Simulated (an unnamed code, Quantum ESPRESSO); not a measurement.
# Charging Ti(0001), 4 layers, part 2 of 6

How does the Fermi level of Ti(0001), 4 layers move as charge is added against a counter-electrode?

Quantum ESPRESSO 7.5; plane-wave DFT, PBE, GBRV ultrasoft pseudopotentials; geometry by the unnamed code with PAW datasets.

So far. Step 2 (Relaxation with the unnamed code): The relaxation lowers the energy by 14 meV an atom. Held were the atoms numbered 1 and 2; the forces quoted are those on the free ones.

### Step 3. Ground state: charge -0.0226 e

ESM with bc3 puts vacuum below and a metal electrode at the cell's upper end, z = c/2, which holds the counter charge and sets the zero of potential. tot_charge counts missing electrons, so a negative value adds electrons. The energies and forces that the log prints for charged cells are not used here.

Level of this step: plane-wave DFT, PBE, GBRV ultrasoft pseudopotentials (Quantum ESPRESSO 7.5).

q0.in

```
&control
  prefix = 'q0'
  outdir = './out'
  pseudo_dir = './pseudo'
  calculation = 'scf'
  tprnfor = .true.
/
&system
  ibrav = 0
  nat = 4
  ntyp = 1
  ecutwfc = 40
  ecutrho = 200
  occupations = 'smearing'
  smearing = 'mv'
  degauss = 0.02
  assume_isolated = 'esm'
  esm_bc = 'bc3'
  tot_charge = -0.0226
/
&electrons
  conv_thr = 1e-08
  mixing_beta = 0.4
  electron_maxstep = 120
  mixing_mode = 'local-TF'
/
ATOMIC_SPECIES
  Ti  47.8670  ti_pbe_v1.4.uspp.F.UPF
CELL_PARAMETERS angstrom
  2.95000000002073 0.00000000000000 0.00000000000000
  1.47500000001037 2.55477494118205 0.00000000000000
  0.00000000000000 0.00000000000000 22.02690000000000
ATOMIC_POSITIONS crystal
  Ti  0.666666666667 0.666666666667 -0.134194748211
  Ti  0.000000000000 0.000000000000 -0.027856588911
  Ti  0.666666666667 0.666666666667 0.081230747721
  Ti  -0.000000000000 0.000000000000 0.179593783028
K_POINTS automatic
  12 12 1 0 0 0
```

On the command line:

```bash
OMP_NUM_THREADS=1 mpirun -n 4 pw.x -nk 4 -in q0.in > q0.out
```

The program printed:

```text
Program PWSCF v.7.5 starts
[citation notice left out]

     Parallel version (MPI & OpenMP), running on       4 processor cores
     Number of MPI processes:                 4
     Threads/MPI process:                     1

     MPI processes distributed on     1 nodes
[...]
Current dimensions of program PWSCF are:
     Max number of different atomic species (ntypx) = 10
     Max number of k-points (npk) =  40000
     Max angular momentum in pseudopotentials (lmaxx) =  4
     Message from routine setup:
     using ibrav=0 with symmetry is DISCOURAGED, use correct ibrav instead

     K-points division:     npool     =       4
     Subspace diagonalization in iterative solution of the eigenvalue problem:
     a serial algorithm will be used

     G-vector sticks info
     --------------------
     sticks:   dense  smooth     PW     G-vecs:    dense   smooth      PW
     Sum         433     349    109                53587    38363    7031

     Using Slab Decomposition

     bravais-lattice index     =            0
     lattice parameter (alat)  =       5.5747  a.u.
     unit-cell volume          =    1120.2750 (a.u.)^3
     number of atoms/cell      =            4
     number of atomic types    =            1
     number of electrons       =        48.02
     number of Kohn-Sham states=           29
     kinetic-energy cutoff     =      40.0000  Ry
     charge density cutoff     =     200.0000  Ry
     scf convergence threshold =      1.0E-08
     mixing beta               =       0.4000
     number of iterations used =            8  local-TF  mixing
     Exchange-correlation=  SLA  PW   PBX  PBC
                           (   1   4   3   4   0   0   0)

     Effective Screening Medium Method
     =================================
     Boundary Conditions: Vacuum-Slab-Metal
     total charge in unit cell        =  -0.0226
     grid points for fit at edges     =        4

     celldm(1)=   5.574692  celldm(2)=   0.000000  celldm(3)=   0.000000
     celldm(4)=   0.000000  celldm(5)=   0.000000  celldm(6)=   0.000000

     crystal axes: (cart. coord. in units of alat)
               a(1) = (   1.000000   0.000000   0.000000 )
               a(2) = (   0.500000   0.866025   0.000000 )
               a(3) = (   0.000000   0.000000   7.466746 )

     reciprocal axes: (cart. coord. in units 2 pi/alat)
               b(1) = (  1.000000 -0.577350  0.000000 )
               b(2) = (  0.000000  1.154701  0.000000 )
               b(3) = (  0.000000  0.000000  0.133927 )

     PseudoPot. # 1 for Ti read from file:
     ./pseudo/ti_pbe_v1.4.uspp.F.UPF
     Pseudo is Ultrasoft + core correction, Zval = 12.0
     Generated by new atomic code, or converted to UPF format
     Using radial grid of  851 points,  6 beta functions with:
                l(1) =   0
                l(2) =   0
                l(3) =   1
                l(4) =   1
                l(5) =   2
                l(6) =   2
     Q(r) pseudized with  6 coefficients,  rinner =    1.000   1.000   1.000
                                                       1.000   1.000

     atomic species   valence    mass     pseudopotential
     Ti               12.00    47.86700     Ti( 1.00)

      6 Sym. Ops. (no inversion) found

   Cartesian axes

     site n.     atom                  positions (alat units)
         1        Ti     tau(   1) = (   1.0000000   0.5773503  -1.0019981  )
         2        Ti     tau(   2) = (   0.0000000   0.0000000  -0.2079981  )
         3        Ti     tau(   3) = (   1.0000000   0.5773503   0.6065293  )
         4        Ti     tau(   4) = (   0.0000000   0.0000000   1.3409811  )

     number of k points=    19  Marzari-Vanderbilt smearing, width (Ry)=  0.0200
                       cart. coord. in units 2pi/alat
        k(    1) = (   0.0000000   0.0000000   0.0000000), wk =   0.0138889
        k(    2) = (   0.0000000   0.0962250   0.0000000), wk =   0.0833333
        k(    3) = (   0.0000000   0.1924501   0.0000000), wk =   0.0833333
        k(    4) = (   0.0000000   0.2886751   0.0000000), wk =   0.0833333
        k(    5) = (   0.0000000   0.3849002   0.0000000), wk =   0.0833333
        k(    6) = (   0.0000000   0.4811252   0.0000000), wk =   0.0833333
        k(    7) = (   0.0000000  -0.5773503   0.0000000), wk =   0.0416667
        k(    8) = (   0.0833333   0.1443376   0.0000000), wk =   0.0833333
        k(    9) = (   0.0833333   0.2405626   0.0000000), wk =   0.1666667
        k(   10) = (   0.0833333   0.3367877   0.0000000), wk =   0.1666667
[...]
k(   19) = (   0.3333333  -0.5773503   0.0000000), wk =   0.0277778

     Dense  grid:    53587 G-vectors     FFT dimensions: (  25,  25, 192)

     Smooth grid:    38363 G-vectors     FFT dimensions: (  24,  24, 180)

     Check: negative core charge=   -0.000004

     Initial potential from superposition of free atoms

     starting charge      43.9998, renormalised to      48.0226

     negative rho (up, down):  8.932E-03 0.000E+00
     Starting wfcs are   40 randomized atomic wfcs

     Self-consistent Calculation

     iteration #  1     ecut=    40.00 Ry     beta= 0.40
     Davidson diagonalization with overlap
     ethr =  1.00E-02,  avg # of iterations =  7.1

     negative rho (up, down):  1.004E-02 0.000E+00

     total energy              =    -476.85500722 Ry
     estimated scf accuracy    <       9.76177323 Ry

     iteration #  2     ecut=    40.00 Ry     beta= 0.40
[...]
negative rho (up, down):  1.335E-02 0.000E+00

[...]
total energy              =    -476.63754329 Ry
     estimated scf accuracy    <       1.70324667 Ry

     iteration #  3     ecut=    40.00 Ry     beta= 0.40
[...]
negative rho (up, down):  1.550E-02 0.000E+00

[...]
total energy              =    -476.59071103 Ry
     estimated scf accuracy    <       0.39737324 Ry

     iteration #  4     ecut=    40.00 Ry     beta= 0.40
[...]
c_bands:  2 eigenvalues not converged
     c_bands:  2 eigenvalues not converged
[...]
negative rho (up, down):  1.565E-02 0.000E+00

[...]
total energy              =    -476.83593755 Ry
     estimated scf accuracy    <       0.81839150 Ry

[...]
iteration #  8     ecut=    40.00 Ry     beta= 0.40
[...]
c_bands:  2 eigenvalues not converged
     c_bands:  5 eigenvalues not converged
[...]
negative rho (up, down):  2.602E-02 0.000E+00

[...]
total energy              =    -476.84104253 Ry
     estimated scf accuracy    <       0.16849990 Ry

     iteration #  9     ecut=    40.00 Ry     beta= 0.40
[...]
c_bands:  3 eigenvalues not converged
[...]
negative rho (up, down):  2.698E-02 0.000E+00

[...]
total energy              =    -476.85415385 Ry
     estimated scf accuracy    <       1.07696350 Ry

     iteration # 10     ecut=    40.00 Ry     beta= 0.40
[...]
negative rho (up, down):  2.819E-02 0.000E+00

[...]
total energy              =    -476.83993365 Ry
     estimated scf accuracy    <       0.71261679 Ry

     iteration # 11     ecut=    40.00 Ry     beta= 0.40
[...]
negative rho (up, down):  2.755E-02 0.000E+00

[...]
total energy              =    -476.85201432 Ry
     estimated scf accuracy    <       0.02709610 Ry

     iteration # 12     ecut=    40.00 Ry     beta= 0.40
[...]
c_bands:  1 eigenvalues not converged
     c_bands:  2 eigenvalues not converged
     c_bands:  3 eigenvalues not converged
[...]
negative rho (up, down):  2.603E-02 0.000E+00

[...]
total energy              =    -476.86039121 Ry
     estimated scf accuracy    <       0.01363253 Ry

[... 25 further iterations ...]
     iteration # 38     ecut=    40.00 Ry     beta= 0.40
[...]
negative rho (up, down):  4.521E-03 0.000E+00

[...]
total energy              =    -476.86910295 Ry
     estimated scf accuracy    <       0.00001707 Ry

     iteration # 39     ecut=    40.00 Ry     beta= 0.40
[...]
negative rho (up, down):  4.464E-03 0.000E+00

[...]
total energy              =    -476.86914435 Ry
     estimated scf accuracy    <       0.00000870 Ry

     iteration # 40     ecut=    40.00 Ry     beta= 0.40
[...]
negative rho (up, down):  4.460E-03 0.000E+00

[...]
total energy              =    -476.86914499 Ry
     estimated scf accuracy    <       0.00000092 Ry

     iteration # 41     ecut=    40.00 Ry     beta= 0.40
[...]
negative rho (up, down):  4.452E-03 0.000E+00

[...]
total energy              =    -476.86913370 Ry
     estimated scf accuracy    <       0.00000025 Ry

     iteration # 42     ecut=    40.00 Ry     beta= 0.40
[...]
negative rho (up, down):  4.437E-03 0.000E+00

[...]
total energy              =    -476.86911165 Ry
     estimated scf accuracy    <       0.00000006 Ry

     iteration # 43     ecut=    40.00 Ry     beta= 0.40
[...]
c_bands:  3 eigenvalues not converged
     c_bands:  2 eigenvalues not converged
     c_bands:  1 eigenvalues not converged
[...]
negative rho (up, down):  4.436E-03 0.000E+00

[...]
total energy              =    -476.86910490 Ry
     estimated scf accuracy    <       0.00000009 Ry

     iteration # 44     ecut=    40.00 Ry     beta= 0.40
[...]
negative rho (up, down):  4.433E-03 0.000E+00

[...]
total energy              =    -476.86910414 Ry
     estimated scf accuracy    <       0.00000014 Ry

     iteration # 45     ecut=    40.00 Ry     beta= 0.40
[...]
negative rho (up, down):  4.434E-03 0.000E+00

[...]
total energy              =    -476.86910723 Ry
     estimated scf accuracy    <       0.00000002 Ry

     iteration # 46     ecut=    40.00 Ry     beta= 0.40
[...]
negative rho (up, down):  4.433E-03 0.000E+00

[...]
total energy              =    -476.86911061 Ry
     estimated scf accuracy    <       0.00000002 Ry

     iteration # 47     ecut=    40.00 Ry     beta= 0.40
[...]
negative rho (up, down):  4.432E-03 0.000E+00

[...]
End of self-consistent calculation

          k = 0.0000 0.0000 0.0000 (  4847 PWs)   bands (ev):

   -58.8695 -58.7860 -58.6696 -58.5625 -35.3174 -35.2437 -34.9236 -34.8351
   -34.8351 -34.7609 -34.7609 -34.6619 -34.6567 -34.6567 -34.5682 -34.5682
    -7.6549  -6.7090  -5.5087  -4.7046  -2.1905  -1.9485  -1.4912  -1.4176
    -1.2659  -1.2576  -1.1922  -1.1883  -1.0937

          k = 0.0000 0.0962 0.0000 (  4833 PWs)   bands (ev):

   -58.8647 -58.7806 -58.6652 -58.5591 -35.3067 -35.2382 -34.9343 -34.8600
   -34.8424 -34.7951 -34.7691 -34.6921 -34.6637 -34.6508 -34.5942 -34.5736
    -7.4664  -6.5274  -5.3351  -4.5404  -2.2368  -1.9731  -1.6799  -1.5587
    -1.3571  -1.2765  -1.1610  -1.1031  -1.0802

          k = 0.0000 0.1925 0.0000 (  4814 PWs)   bands (ev):

   -58.8515 -58.7656 -58.6528 -58.5499 -35.2776 -35.2244 -34.9846 -34.9253
   -34.8623 -34.8614 -34.7914 -34.7671 -34.6826 -34.6635 -34.6487 -34.5885
    -6.9276  -6.0181  -4.8610  -4.1028  -2.4550  -2.1930  -2.0569  -1.7530
    -1.6451  -1.4736  -1.1998  -0.9751  -0.9368

          k = 0.0000 0.2887 0.0000 (  4808 PWs)   bands (ev):

   -58.8336 -58.7450 -58.6359 -58.5374 -35.2405 -35.2101 -35.0814 -35.0286
   -34.9159 -34.8895 -34.8561 -34.8215 -34.7358 -34.7081 -34.6629 -34.6090
    -6.1272  -5.3074  -4.2779  -3.6200  -2.7870  -2.5156  -2.3991  -2.0423
    -1.8927  -1.5122  -1.2346  -1.0564  -0.8990

          k = 0.0000 0.3849 0.0000 (  4782 PWs)   bands (ev):

   -58.8155 -58.7243 -58.6187 -58.5252 -35.2250 -35.2070 -35.1763 -35.1330
   -34.9818 -34.9164 -34.9137 -34.8514 -34.7830 -34.7334 -34.6844 -34.6298
    -5.2443  -4.6584  -3.9922  -3.5186  -3.0472  -2.7564  -2.6226  -1.9283
    -1.8196  -1.4453  -1.1349  -1.0447  -1.0237

          k = 0.0000 0.4811 0.0000 (  4776 PWs)   bands (ev):

   -58.8022 -58.7090 -58.6059 -58.5164 -35.2739 -35.2372 -35.2189 -35.1759
   -35.0229 -34.9361 -34.9352 -34.8730 -34.8028 -34.7517 -34.7068 -34.6451
    -4.5765  -4.3145  -4.0306  -3.7088  -3.2361  -2.9158  -2.6544  -1.8047
    -1.5518  -1.1749  -1.0161  -0.8819  -0.6461

[...]
the Fermi energy is    -1.8951 ev

!    total energy              =    -476.86911059 Ry
     estimated scf accuracy    <          1.8E-09 Ry
     smearing contrib. (-TS)   =      -0.00371531 Ry
     internal energy E=F+TS    =    -476.86539528 Ry

     The total energy is F=E-TS. E is the sum of the following terms:
     one-electron contribution =  -36601.21312995 Ry
     hartree contribution      =   18289.53029133 Ry
     xc contribution           =     -71.98605801 Ry
     ewald contribution        =   17906.80350136 Ry

     convergence has been achieved in  47 iterations

     negative rho (up, down):  4.432E-03 0.000E+00

     Forces acting on atoms (cartesian axes, Ry/au):

     atom    1 type  1   force =     0.00000000    0.00000000    0.02541734
     atom    2 type  1   force =     0.00000000    0.00000000   -0.02591580
     atom    3 type  1   force =     0.00000000    0.00000000    0.00141745
     atom    4 type  1   force =     0.00000000    0.00000000   -0.00056944

     Total force =     0.036332     Total SCF correction =     0.000204

[...]
=------------------------------------------------------------------------------=
   JOB DONE.
=------------------------------------------------------------------------------=
[...]
```

Read from the output:

- Fermi energy: -1.895 eV
- vacuum line at the lower end of the cell, over the Fermi level: 4.448 eV
- slope of the potential above: -0.5442 eV/Å
- vacuum line at the upper end of the cell, over the Fermi level: 1.894 eV

Electrostatic potential energy of an electron; zero at the Fermi level. Table of potential energy, planar mean by z:

```tsv
z (Å)	potential energy, planar mean (eV)
-11.0	4.45
-10.5	4.45
-10.0	4.45
-9.5	4.45
-9.0	4.45
-8.5	4.45
-8.0	4.45
-7.5	4.44
-7.0	4.44
-6.5	4.42
-6.0	4.38
-5.5	4.24
-5.0	3.83
-4.5	2.71
-4.0	-0.349
-3.5	-9.21
-3.0	-19.5
-2.5	-11.1
-2.0	-1.06
-1.5	-1.65
-1.0	-12.9
-0.5	-18.7
0.0	-6.84
0.5	-0.242
1.0	-3.17
1.5	-15.6
2.0	-17.1
2.5	-4.66
3.0	-1.75
3.5	-11.0
4.0	-19.4
4.5	-9.11
5.0	-0.311
5.5	2.70
6.0	3.76
6.5	4.01
7.0	3.94
7.5	3.75
8.0	3.51
8.5	3.25
9.0	2.98
9.5	2.71
10.0	2.44
10.5	2.17
```

The run needed 47 iterations to bring the estimated error under 1e-08 Ry.

Inside the slab this potential holds the local part of the pseudopotentials, which can be repulsive at the nuclei; only its value in the vacuum has a meaning of its own.

Gauss's law asks for a slope of 180.95 q/A = -0.543 eV/Å in the gap; the run gives -0.544.

### Step 4. Ground state: charge -0.0113 e

The charge is stepped; where the run before has converged, its density is the start.

q1.in, as its differences from the input of step 3:

```diff
@@ -1,3 +1,3 @@
 &control
-  prefix = 'q0'
+  prefix = 'q1'
   outdir = './out'
@@ -18,3 +18,3 @@
   esm_bc = 'bc3'
-  tot_charge = -0.0226
+  tot_charge = -0.0113
 /
@@ -25,2 +25,3 @@
   mixing_mode = 'local-TF'
+  startingpot = 'file'
 /
```

On the command line:

```bash
cp -r out/q0.save out/q1.save
OMP_NUM_THREADS=1 mpirun -n 4 pw.x -nk 4 -in q1.in > q1.out
```

The program printed:

```text
[banner, memory and clock lines left out]
Program PWSCF v.7.5 starts
[...]
Message from routine setup:
[...]
number of electrons       =        48.01
     number of Kohn-Sham states=           29
     kinetic-energy cutoff     =      40.0000  Ry
     charge density cutoff     =     200.0000  Ry
[...]
number of k points=    19  Marzari-Vanderbilt smearing, width (Ry)=  0.0200
[...]
Dense  grid:    53587 G-vectors     FFT dimensions: (  25,  25, 192)
[...]
The initial density is read from file :
[...]
negative rho (up, down):  4.431E-03 0.000E+00
     Starting wfcs are   40 randomized atomic wfcs
[...]
negative rho (up, down):  4.787E-03 0.000E+00
[...]
estimated scf accuracy    <       5.53182505 Ry
[...]
negative rho (up, down):  3.923E-03 0.000E+00
[...]
estimated scf accuracy    <       1.45895432 Ry
[...]
negative rho (up, down):  3.655E-03 0.000E+00
[...]
estimated scf accuracy    <       0.03159986 Ry
[...]
negative rho (up, down):  3.677E-03 0.000E+00
[...]
estimated scf accuracy    <       0.96557100 Ry
[...]
negative rho (up, down):  3.594E-03 0.000E+00
[...]
estimated scf accuracy    <       0.22714884 Ry
[...]
negative rho (up, down):  3.504E-03 0.000E+00
[...]
estimated scf accuracy    <       0.03460571 Ry
[...]
negative rho (up, down):  3.256E-03 0.000E+00
[...]
estimated scf accuracy    <       0.02379367 Ry
[...]
negative rho (up, down):  3.184E-03 0.000E+00
[...]
estimated scf accuracy    <       0.00567078 Ry
[...]
negative rho (up, down):  3.352E-03 0.000E+00
[...]
estimated scf accuracy    <       0.03397383 Ry
[...]
negative rho (up, down):  3.356E-03 0.000E+00
[...]
estimated scf accuracy    <       0.01717644 Ry
[...]
negative rho (up, down):  4.028E-03 0.000E+00
[...]
estimated scf accuracy    <       0.01860912 Ry
[...]
negative rho (up, down):  3.898E-03 0.000E+00
[...]
estimated scf accuracy    <       0.01357126 Ry
[...]
negative rho (up, down):  3.860E-03 0.000E+00
[...]
estimated scf accuracy    <       0.00958201 Ry
[...]
negative rho (up, down):  3.662E-03 0.000E+00
[...]
estimated scf accuracy    <       0.00842207 Ry
[...]
negative rho (up, down):  3.759E-03 0.000E+00
[...]
estimated scf accuracy    <       0.00091204 Ry
[...]
negative rho (up, down):  3.859E-03 0.000E+00
[...]
estimated scf accuracy    <       0.00095261 Ry
[...]
negative rho (up, down):  4.071E-03 0.000E+00
[...]
estimated scf accuracy    <       0.00102783 Ry
[...]
negative rho (up, down):  4.313E-03 0.000E+00
[...]
estimated scf accuracy    <       0.00051215 Ry
[...]
negative rho (up, down):  4.322E-03 0.000E+00
[...]
estimated scf accuracy    <       0.00028558 Ry
[...]
negative rho (up, down):  4.337E-03 0.000E+00
[...]
estimated scf accuracy    <       0.00036046 Ry
[...]
negative rho (up, down):  4.440E-03 0.000E+00
[...]
estimated scf accuracy    <       0.00006035 Ry
[...]
negative rho (up, down):  4.439E-03 0.000E+00
[...]
estimated scf accuracy    <       0.00011839 Ry
[...]
negative rho (up, down):  4.557E-03 0.000E+00
[...]
estimated scf accuracy    <       0.00007040 Ry
[...]
negative rho (up, down):  4.583E-03 0.000E+00
[...]
estimated scf accuracy    <       0.00000462 Ry
[...]
negative rho (up, down):  4.525E-03 0.000E+00
[...]
estimated scf accuracy    <       0.00001829 Ry
[...]
negative rho (up, down):  4.495E-03 0.000E+00
[...]
estimated scf accuracy    <       0.00000499 Ry
[...]
negative rho (up, down):  4.517E-03 0.000E+00
[...]
estimated scf accuracy    <       0.00000072 Ry
[...]
negative rho (up, down):  4.521E-03 0.000E+00
[...]
estimated scf accuracy    <       0.00000695 Ry
[...]
negative rho (up, down):  4.548E-03 0.000E+00
[...]
estimated scf accuracy    <       0.00000570 Ry
[...]
negative rho (up, down):  4.560E-03 0.000E+00
[...]
estimated scf accuracy    <       0.00000077 Ry
[...]
negative rho (up, down):  4.558E-03 0.000E+00
[...]
estimated scf accuracy    <       0.00000051 Ry
[...]
negative rho (up, down):  4.561E-03 0.000E+00
[...]
estimated scf accuracy    <       0.00000020 Ry
[...]
negative rho (up, down):  4.559E-03 0.000E+00
[...]
estimated scf accuracy    <       0.00000010 Ry
[...]
negative rho (up, down):  4.558E-03 0.000E+00
[...]
estimated scf accuracy    <       0.00000008 Ry
[...]
negative rho (up, down):  4.559E-03 0.000E+00
[...]
estimated scf accuracy    <       0.00000002 Ry
[...]
negative rho (up, down):  4.562E-03 0.000E+00
[...]
the Fermi energy is    -3.1311 ev
!    total energy              =    -476.86679447 Ry
     estimated scf accuracy    <          3.0E-09 Ry
     smearing contrib. (-TS)   =      -0.00377174 Ry
     internal energy E=F+TS    =    -476.86302273 Ry
[...]
one-electron contribution =  -36596.85051996 Ry
     hartree contribution      =   18285.16760150 Ry
     xc contribution           =     -71.98360563 Ry
     ewald contribution        =   17906.80350136 Ry
     convergence has been achieved in  36 iterations
     negative rho (up, down):  4.562E-03 0.000E+00
[...]
Total force =     0.036395     Total SCF correction =     0.000063
[...]
```

Read from the output:

```
Fermi energy                                                   : -3.131 eV
slope of the potential above                                   : -0.2721 eV/Å
vacuum line at the upper end of the cell, over the Fermi level : 3.131 eV
```

The electrode's potential over the Fermi level goes from 1.894 to 3.131 eV, the far face's from 4.448 to 4.448 eV.

(Continued in part 3 of 6.)

[Logs are printed without paths, hosts, clocks, repeated set-up lines and the standing remarks that a program may print on its own settings, such as how far it seeks lower states.]

[Hosts, paths, dates, database ids (printed as entryN), source tags and the programs' standing remarks are cut or masked in the printed files.]

[Maps of the electrostatic potential energy from the unnamed code leave out the sawtooth potential of an applied field or a dipole correction, so their vacuum need not be flat; planar profiles and work functions include it.]
